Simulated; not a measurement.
# Glassy 71SiO2-29BaO (mol %) (65 atoms): where an added charge goes, part 2 of 5

Aim: add and remove one electron in glassy 71SiO2-29BaO (mol %) (65 atoms), with atoms held and relaxed, and read trapping energy and localisation.

Kohn-Sham DFT, PBEsol, PAW (set soft_1), plane waves.

The cell: 17 Si, 7 Ba and 41 O. The quench rate of 100 K/ps far exceeds what a furnace or splat quench reaches. The starting topology of bonds comes from the classical model. Sampling is at Γ alone, for a cell whose shortest periodic width is 10 Å. The levels lack spin–orbit coupling.

So far. Step 2 (Single point at the start): The r.m.s. force at the start is 1.3 eV/Å. Step 3 (Relaxation): The relaxation converged after 11 steps, 6.91 eV below its start, with a largest force component of 0.031 eV/Å.

## (4) Single point at the relaxed geometry

The electronic structure is read at the final geometry, in a run of its own.

Contents of input.yaml:

```yaml
crystal:
  lattice:
    - [10.03371, 0.0, 0.0]
    - [0.0, 10.03371, 0.0]
    - [0.0, 0.0, 10.03371]
  atoms:
    - { symbol: Si, position: [0.1038, 0.99959, 0.43101] }
    - { symbol: Si, position: [0.47766, 0.20762, 0.29783] }
    - { symbol: Si, position: [0.2406, 0.24788, 0.51561] }
    - { symbol: Si, position: [0.05043, 0.48466, 0.54303] }
    - { symbol: Si, position: [0.54163, 0.70848, 0.2208] }
    - { symbol: Si, position: [0.97365, 0.05252, 0.9019] }
    [... 53 atom lines left out ...]
    - { symbol: O, position: [0.78963, 0.44852, 0.28759] }
    - { symbol: O, position: [0.19723, 0.15817, 0.11113] }
    - { symbol: O, position: [0.75945, 0.96999, 0.28559] }
    - { symbol: O, position: [0.11526, 0.15185, 0.48322] }
    - { symbol: O, position: [0.71472, 0.34717, 0.05304] }
    - { symbol: O, position: [0.7029, 0.75036, 0.6119] }
kpoints:
  mp_grid: { grid: [1, 1, 1] }
hamiltonian:
  xc: pbesol
  pseudopotentials: { kind: paw, paw: { folder: soft_1 }, xc_functional: pbe }
scf:
  occupations: { method: gaussian, width: 0.05 }
output:
  forces: true
  stress: true
  populations: true
  dos:
    method: { smearing: { sigma: 0.08 } }
    de: 0.1
    projected: { site_lists: { Ba: [Ba], O: [O], Si: [Si] } }
  eigenvalues: true
  write_density: true
  write_potential: true
  volumetric_format: npy
```

Run with:

```sh
dft run input.yaml --threads 4 --pin off --max-ram 8192MiB --backend cpu --events-out ev --progress --plain --runs-dir out
```

Numbers of over 12 decimals in the logs are rounded to 6 here.

Output:

```text
[...]
Crystal: 65 atoms, lattice volume = 1010.147 Å³
Basis set: ecut = 420 eV, 19837 PW (Γ), exchange–correlation on 144×144×144 points (8 copies of the dense FFT grid, shifted against one another)
Bands: 257, of which v1, the nominal top of the filled ones, is band 192 counted from 1 (191 counted from 0)
Symmetry: 1 space group operations
[...]
k-points: 1
[...]
SCF iter   1: F=—  HF=-74722.211190 eV  |F-HF|=—  |Δ(HF+E_count)|=         —  Δρ=7.40e-2  dr2=1.16e2  ethr=3.10e-3  ⟨swp⟩=11.0  Hψ=1567  notcnv=0  defer=44
[...]
SCF iter  14: F=-74681.870399 eV  HF=-74681.870399 eV  |F-HF|=1.27e-8  |Δ(HF+E_count)|=   8.03e-9  Δρ=1.08e-6  dr2=1.49e-8  ethr=2.60e-11  ⟨swp⟩=30.0  Hψ=3098  notcnv=0
SCF 1 converged in 14 iterations: F = -74681.870399 eV  dr2 = 1.49e-8
[...]
SCF converged after 14 iterations
Free energy (F): -74681.870399 eV
[...]
Internal energy: -74681.870399 eV  (E = F + TS)
E sigma→0 (E₀):  -74681.870399 eV
Fermi energy:    6.327503 eV
[...]
--- Forces (eV/Å), atoms counted from 1 ---
  atom   1  Si     0.01208255     0.00303715    -0.01092504
  atom   2  Si    -0.01902134     0.01929965    -0.00643163
  atom   3  Si     0.00049424    -0.02729701     0.00420771
  atom   4  Si     0.00386049     0.00746333     0.00535272
  atom   5  Si    -0.00079433    -0.00366821     0.00875528
  atom   6  Si     0.02559386     0.00644764    -0.00158500
  atom   7  Si     0.00678148     0.00405127     0.00151129
  atom   8  Si    -0.00199670     0.00467189     0.01532005
  atom   9  Si     0.00855391     0.00069847     0.02944146
  atom  10  Si    -0.00966707    -0.00240306    -0.00906580
  atom  11  Si    -0.02241396     0.01512978     0.01617320
  atom  12  Si     0.00299543     0.02272379    -0.01357231
  atom  13  Si     0.00047877     0.00716107    -0.01506816
  atom  14  Si    -0.00710399     0.00428293    -0.00873951
[...]
atom  64  O     -0.01075846     0.00147851     0.00330219
  atom  65  O      0.00565968     0.01049392     0.00828979
  max |Σ_I F_I| component: 6.95e-5 eV/Å
--- Stress (GPa, compression-positive) ---
        0.482632       0.785542       0.624565
        0.785542       0.038434       0.384271
        0.624566       0.384268      -1.379494
  P = ⅓ Tr σ = -0.2861 GPa (-2.861 kbar)
--- Band table (eV) ---
[...]
--- Löwdin populations: 65 sites ---
  site symbol       q [e]
     0     Si      2.3528
     1     Si      2.4242
     2     Si      2.3536
[...]
64      O      7.0145
  spilling = 0.014496 (of n_electrons = 384.000000)
```

Elapsed: 12 s, on 4 threads of Intel Xeon Platinum 8375C at 2.90GHz (Ice Lake), shared host; peak memory 1.2 GiB.

Read from the output:

```yaml
free_energy: -74681.8704 eV
free_energy_per_atom: -1148.9519 eV/atom
scf_cycles: 14
pressure: -0.2861 GPa
r_m_s_force_component: 0.01003 eV/Å
longest_force: 0.0329 eV/Å
fermi_energy: 6.328 eV
spacing_of_highest_filled_and_lowest_empty_level: 3.959 eV
spilling_of_the_projection: 0.0145
```

Löwdin charges by element (they lack the spilled electrons, 0.086 e an atom on average):

```tsv
element	coordination	atoms	mean charge (e)	spread	least	most
Ba	all	7	1.85	0.011	1.83	1.87
O	all	41	-0.841	0.105	-1.02	-0.735
Si	all	17	1.59	0.0517	1.48	1.67
```

Density of states as counts of states in windows of 1 eV (from the Fermi level), total and the larger projections:

```tsv
from (eV)	to (eV)	total	O p	Si p	Ba p
-18	-17	1.9	0.0	0.3	0.0
-17	-13	0.0	0.0	0.0	0.0
-13	-12	38.8	3.1	0.4	34.3
-12	-11	11.1	4.3	0.4	4.3
-11	-10	9.9	6.4	0.9	0.2
-10	-9	11.7	8.2	1.7	0.1
-9	-8	18.7	14.1	3.6	0.1
-8	-7	9.8	7.5	1.6	0.1
-7	-6	29.7	23.7	2.8	0.3
-6	-5	42.1	36.5	2.2	0.4
-5	-4	47.2	43.4	1.3	0.5
-4	-3	42.0	38.7	1.0	0.5
-3	-2	26.3	24.7	0.5	0.3
-2	-1	0.7	0.7	0.0	0.0
-1	1	0.0	0.0	0.0	0.0
1	2	1.7	0.0	0.0	0.0
2	3	0.3	0.0	0.0	0.0
3	4	19.0	1.0	2.3	0.0
4	5	31.1	1.8	5.3	0.0
```

The curve was stored every 0.10 eV, coarse against its broadening of 0.08 eV, so these counts are rough.

Between -26 and -18 eV lie 80 more states.

The levels nearest the highest filled one (over half full), pooled over k-points and spins:

```tsv
level less the highest filled one (eV)	occupation
-0.490	2
-0.378	2
-0.264	2
-0.196	2
-0.135	2
0	2
3.96	0
5.31	0
5.41	0
5.47	0
5.59	0
5.63	0
```

Valence density in the ac plane at fractional y = 0.969, with atoms of Si and Ba and O within 0.2 Å of it. It is the smooth field of the valence electrons, not physical close to the nuclei.

Ten steps, logarithmic in the rise over the least value, from '_' (0.0 e/Å³) to '@' (6.9 e/Å³), each cell a mean:
```
**++==::....::::::..________________......______..::--++
----::..______....__________________________..::--------
--::....________________________..::::......::==++**++==
--::............::::::..____..::==++====::::--**%%@@##++
::..........::--++**++--::..::==********==--==##@@@@##++
....______..::++%%@@%%**--::--++**++++**++----++####**--
..________..::++%%@@@@**--::--++**++++**++--::--====--::
__________..::==**####==::..::==********==::..........__
________....::----==--::......::==++++==::..____________
____....::------::::....______....::::::::....____......
::::::--==**++==::..________________....::::......::----
++----==**##**==::..________________....::::::::--**####
##++--==++**++--::____________________....::::--++%%@@@@
##++--::--==--::..____________________..::::::--++##@@@@
++==--====--::..____________________..::--====--==++****
----++****++::..________....::......::==**##**==--::----
::==##@@@@##==..________::--==--::::--**%%@@%%**--......
::==##@@@@##==..______..::==++====--==**%%@@%%++--..____
..--++####**--..______..::--======----++****++--..______
..::====++==--::....____..::------::::--==--::..______..
======------====--::..____....::--------::....______..--
####**==--==++****==::________..::------::..______..--**
@@@@##++--==**##**==::__________..::----::..______::++%%
@@%%**==----==++++--..__________....::::....______::==##
```
Columns run along a (10.0 Å), rows up along c (10.0 Å). Atoms in or near the plane, at fractional coordinates: Si at (0.64, 0.18), Ba at (0.63, 0.74), O at (0.89, 0.81), O at (0.13, 0.28), O at (0.34, 0.73), O at (0.95, 0.45), O at (0.02, 0.04), O at (0.76, 0.29).

Electrostatic potential energy in the ac plane at fractional y = 0.969, with atoms of Si and Ba and O within 0.2 Å of it. With pseudopotentials it is smooth inside the atoms' cores, unlike the true potential.

Ten even steps from '_' (-36 eV) to '@' (11 eV), each cell a mean:
```
++##%%@@@@@@@@@@@@@@@@@@@@@@@@@@@@@@@@@@@@@@@@@@@@%%%%##
**%%%%@@@@@@@@@@@@@@@@@@@@@@@@@@@@@@@@@@@@@@@@@@@@%%**++
**##%%@@@@@@@@@@@@@@@@@@@@@@@@@@%%%%%%%%@@@@@@@@##****++
##%%@@@@@@@@@@@@@@@@@@@@@@@@%%%%**++++**%%@@@@**....--##
@@@@@@@@@@@@@@@@%%**##@@@@@@%%**::____::**%%@@==____--%%
@@@@@@@@@@@@@@%%::__..##@@%%##--________--##@@##==--##@@
@@@@@@@@@@@@@@##..____**@@%%##--________--##@@@@@@@@@@@@
@@@@@@@@@@@@@@%%++--==%%@@@@%%++::____::++%%@@@@@@@@@@@@
@@@@@@@@@@@@@@%%%%%%%%@@@@@@%%%%**++++**%%@@@@@@@@@@@@@@
@@@@@@@@@@@@@@%%%%%%@@@@@@@@@@@@%%%%%%%%@@@@@@@@@@@@@@@@
@@%%%%%%%%**##%%@@@@@@@@@@@@@@@@@@@@@@@@@@@@@@@@@@@@@@@@
####++++++==++%%@@@@@@@@@@@@@@@@@@@@@@@@@@@@@@@@@@##==++
==--....::++##@@@@@@@@@@@@@@@@@@@@@@@@@@@@%%%%%%##::____
==::..::..++%%@@@@@@@@@@@@@@@@@@@@@@@@@@@@%%##****::____
##==....--##%%@@@@@@@@@@@@@@@@@@@@@@@@@@@@%%##**####****
%%##++--==%%@@@@@@@@@@@@@@@@@@@@@@@@@@@@**--++##%%%%@@@@
@@%%--____==@@@@@@@@@@@@@@@@@@@@@@%%%%**..____**@@@@@@@@
@@%%--____--@@@@@@@@@@@@@@@@%%%%##++==++..__..##@@@@@@@@
@@@@**--::**%%@@@@@@@@@@@@@@%%##::....::==++##@@@@@@@@@@
@@%%##==::--**%%@@@@@@@@@@@@%%**..----..++%%@@@@@@@@@@@@
@@%%++..::..--##@@@@@@@@@@@@%%##--....--**%%@@@@@@@@@@@@
----==......--++##@@@@@@@@@@@@%%##++++##%%@@@@@@@@@@@@**
____--++--==**==++%%@@@@@@@@@@@@@@%%%%@@@@@@@@@@@@@@%%::
__..++%%%%%%%%%%%%@@@@@@@@@@@@@@@@@@@@@@@@@@@@@@@@@@%%--
```
Columns run along a (10.0 Å; values clipped at the 3rd and 97th percentile), rows up along c (10.0 Å). Atoms in or near the plane, at fractional coordinates: Si at (0.64, 0.18), Ba at (0.63, 0.74), O at (0.89, 0.81), O at (0.13, 0.28), O at (0.34, 0.73), O at (0.95, 0.45), O at (0.02, 0.04), O at (0.76, 0.29).

The highest filled and lowest empty levels differ by 3.96 eV (at Γ alone); a semilocal functional tends to put such gaps too low. In a disordered cell it changes from sample to sample, and tail or defect levels can set it. Mean Löwdin charges: Ba +1.85, O -0.84, Si +1.59 e (they miss 1.4 % of the electrons, so they add up to more than the cell's charge).

## (5) An extra electron, atoms held

The electron count changes by one with the atoms held: a vertical process, on a uniform background, with spin and a narrow Fermi–Dirac smearing. Its energy against the neutral cell hangs on the program's zero of potential.

Contents of input.yaml:

```yaml
crystal:
  lattice:
    - [10.03371, 0.0, 0.0]
    - [0.0, 10.03371, 0.0]
    - [0.0, 0.0, 10.03371]
  atoms:
    [... the 65 atom lines of step 4 ...]
total_charge: -1
kpoints:
  mp_grid: { grid: [1, 1, 1] }
hamiltonian:
  xc: pbesol
  pseudopotentials: { kind: paw, paw: { folder: soft_1 }, xc_functional: pbe }
scf:
  occupations: { method: fermi_dirac, width: 0.01 }
  lower_state_search: "off"
output:
  forces: true
  stress: true
  populations: intrinsic
  dos:
    method: { smearing: { sigma: 0.08 } }
    de: 0.1
    projected: { site_lists: { Ba: [Ba], O: [O], Si: [Si] } }
  eigenvalues: true
  write_density: true
  write_potential: true
  volumetric_format: npy
magnetization:
  spin_polarized: true
  initial_magnetization: 1
```

Output:

```text
[...]
Crystal: 65 atoms, lattice volume = 1010.147 Å³
Basis set: ecut = 420 eV, 19837 PW (Γ), exchange–correlation on 144×144×144 points (8 copies of the dense FFT grid, shifted against one another)
Bands: 258, of which v1, the nominal top of the filled ones, is band 193 counted from 1 (192 counted from 0)
Symmetry: 1 space group operations
[...]
k-points: 1
[...]
Starting moments: Σ|m| = 1 μB on 65 of 65 sites
[...]
SCF iter   1: F=—  HF=-74715.066228 eV  |F-HF|=—  |Δ(HF+E_count)|=         —  Δρ=3.56e-2 (↑3.53e-2 ↓3.56e-2)  dr2=1.23e2  dr2_m=4.68e-2  M=1.000 μB ∫|m|=1.033 μB  β_m=1.00  ethr=3.10e-3  ⟨swp⟩=9.0  Hψ=2776  notcnv=0  defer=104
[...]
spin=Collinear: Resta preconditioning applied to the charge; magnetization (m = ρ↑ − ρ↓) channel mixes plain (no charge-response kernel on spin).
SCF iter   2: F=—  HF=-74694.875925 eV  |F-HF|=—  |Δ(HF+E_count)|=         —  Δρ=2.26e-2 (↑2.25e-2 ↓2.26e-2)  dr2=6.24e1  dr2_m=3.81e-3  M=1.000 μB ∫|m|=1.043 μB  β_m=0.30  ethr=3.10e-3  ⟨swp⟩=3.0  Hψ=975  notcnv=0  defer=114
[...]
SCF iter   7: F=—  HF=-74673.619500 eV  |F-HF|=—  |Δ(HF+E_count)|=   2.49e-2  Δρ=9.11e-4 (↑9.11e-4 ↓7.68e-4)  dr2=2.06e-2  dr2_m=2.16e-3  M=0.992 μB ∫|m|=1.034 μB  β_m=0.30  ethr=5.15e-5  ⟨swp⟩=5.5  Hψ=965  notcnv=0  defer=118
[...]
spin-set hold released at iteration 7 (site moments contracting): the magnetisation degrees of freedom join the quasi-Newton model from the next iteration; the mixer history was flushed
SCF iter   8: F=—  HF=-74673.628165 eV  |F-HF|=—  |Δ(HF+E_count)|=   8.66e-3  Δρ=6.60e-4 (↑6.60e-4 ↓5.56e-4)  dr2=1.23e-2  dr2_m=1.16e-3  M=0.993 μB ∫|m|=1.037 μB  β_m=0.65  ethr=5.35e-6  ⟨swp⟩=5.5  Hψ=434  notcnv=0  defer=118
SCF iter   9: F=—  HF=-74673.643527 eV  |F-HF|=—  |Δ(HF+E_count)|=   1.54e-2  Δρ=2.46e-4 (↑2.46e-4 ↓2.10e-4)  dr2=3.02e-3  dr2_m=2.59e-5  M=0.995 μB ∫|m|=1.047 μB  β_m=0.65  ethr=3.19e-6  ⟨swp⟩=8.0  Hψ=841  notcnv=0  defer=118
[...]
SCF iter  15: F=—  HF=-74673.646447 eV  |F-HF|=—  |Δ(HF+E_count)|=   3.77e-7  Δρ=2.05e-6 (↑2.00e-6 ↓2.05e-6)  dr2=2.54e-7  dr2_m=1.12e-9  M=0.993 μB ∫|m|=1.047 μB  β_m=0.87  ethr=3.26e-10  ⟨swp⟩=2.5  Hψ=770  notcnv=0  defer=118
SCF iter  16: F=-74673.646447 eV  HF=-74673.646447 eV  |F-HF|=2.57e-8  |Δ(HF+E_count)|=   1.20e-7  Δρ=1.31e-6 (↑1.25e-6 ↓1.31e-6)  dr2=6.73e-8  dr2_m=2.51e-10  M=0.993 μB ∫|m|=1.047 μB  ethr=2.60e-11  ⟨swp⟩=32.0  Hψ=6035  notcnv=0
SCF 1 converged in 16 iterations: F = -74673.646447 eV  dr2 = 6.73e-8
[...]
SCF converged after 16 iterations
Magnetization: 0.9929 μB (192.9964 up, 192.0036 down)
Absolute magnetization: 1.0507 μB (∫|ρ↑−ρ↓|, with the PAW one-centre terms)
[...]
Per-site moments (μB) at R_I (Å): [(0.00175168, 0.661252), (0.00100457, 0.641611), (0.0021839, 0.663208), (0.0013339, 0.663485), (0.00143817, 0.667892), [...]
Free energy (F): -74673.646447 eV
[...]
Internal energy: -74673.645975 eV  (E = F + TS)
E sigma→0 (E₀):  -74673.646211 eV
Entropy (-TS):   -0.000472 eV (-0.007 meV/atom)
Fermi energy:    8.191136 eV
[...]
Σ components = -74673.646447   (vs F -74673.646447, Δ=0.00e0)
--- Forces (eV/Å), atoms counted from 1 ---
  atom   1  Si     0.06151389     0.04164219     0.09283390
  atom   2  Si    -0.04744206     0.03468636     0.11826876
  atom   3  Si     0.12023625    -0.05286485     0.12452482
  atom   4  Si    -0.04431782    -0.00889303     0.12952718
[...]
atom  65  O     -0.01719956     0.09609743    -0.03992208
  max |Σ_I F_I| component: 7.60e-5 eV/Å
--- Stress (GPa, compression-positive) ---
        0.557415       0.738116       0.563176
        0.738116       0.119196       0.398393
        0.563178       0.398390      -1.254923
  P = ⅓ Tr σ = -0.1928 GPa (-1.928 kbar)
--- Band table (eV) ---
[...]
--- intrinsic populations: 65 sites ---
  site symbol       q [e]    m [muB]
     0     Si      2.3890     0.0119
     1     Si      2.4594     0.0087
     2     Si      2.3914     0.0157
[...]
64      O      7.1894     0.0063
  spilling = 0.000000 (of n_electrons = 385.000000)
```

Elapsed: 25 s, on 4 threads; peak memory 1.8 GiB.

An extra electron, atoms held: the energy stands 8.22 eV above that of the reference, with a moment of 0.99 μB.

The levels nearest the highest filled one (over half full), pooled over k-points and spins:

```tsv
level less the highest filled one (eV)	occupation
-3.98	1
-3.87	1
-3.87	1
0	0.996
0.113	0.004
1.31	0
1.40	0
1.47	0
```

Spin density in the ac plane at fractional y = 0.969, with atoms of Si and Ba and O within 0.2 Å of it.

Values in units of 1e-3 e/Å³, 13 rows by 16 columns, each cell a mean:
```
 0.6  0.7  1.1  1.0  0.6  0.6  0.7  0.8  1.0  1.1  1.1  1.2  1.2  0.9  0.5  0.2
 2.4  2.2  1.5  1.6  1.3  0.8  0.7  0.7  0.7  0.5  0.7  1.2  0.9  0.0  3.0  0.5
 1.8  2.0  1.7  1.4  0.4  0.2  0.0  0.4  0.3  1.7  0.7  0.1  0.2 -1.1  3.1  0.5
 1.9  2.3  2.2  1.2  2.1  6.3 -0.6  0.4  0.3  1.4  0.6  0.3  0.1  0.1 -0.1  0.6
 2.1  2.4  1.9  1.1  0.4  0.6  0.6  1.2  1.1  0.4  0.1  0.1  0.3  0.5  0.6  1.2
 1.5  2.0  0.5  0.3  0.4  1.5  1.6  1.5  1.5  1.2  0.7  0.3  0.4  0.5  0.3  0.5
 0.6  1.4  0.1  0.5  0.4  1.3  1.3  1.2  1.1  1.0  0.8  0.7  1.0  0.7  1.0  5.8
 0.3  0.8  0.8  1.2  1.1  1.1  1.0  0.8  0.8  0.8  0.7  0.7  1.2  1.0  0.4  3.5
 0.4  0.7  2.0  0.5  0.9  0.9  0.7  0.4  0.3  0.5  0.4  0.7  1.2  0.2  0.4  0.3
 0.3  1.7  5.1  0.4  0.7  0.8  0.5  0.1  0.0  0.6  0.4  1.6  2.5  0.1  0.6  0.7
 0.7  0.6  0.4  0.8  0.9  0.7  0.6  0.5  1.0  1.5  0.8  1.0  0.5  0.5  0.7  0.7
 0.1  0.4  0.6  0.1  0.1  0.2  0.6  1.0  1.9  2.7  1.6  1.5  1.2  1.0  0.7  0.0
 6.0  1.3  0.4  0.2  0.1  0.1  0.6  0.9  1.2  1.3  0.8  0.7  1.0  1.0  0.6  0.4
```
Columns run along a (10.0 Å), rows up along c (10.0 Å). Atoms in or near the plane, at fractional coordinates: Si at (0.64, 0.18), Ba at (0.63, 0.74), O at (0.89, 0.81), O at (0.13, 0.28), O at (0.34, 0.73), O at (0.95, 0.45), O at (0.02, 0.04), O at (0.76, 0.29).

(Continued in part 3 of 5.)

[Logs are printed without paths, hosts, clocks, repeated set-up lines and the standing remarks that a program may print on its own settings, such as how far it seeks lower states.]

[Hosts, paths, dates, database ids (printed as entryN), source tags and the programs' standing remarks are cut or masked in the printed files.]
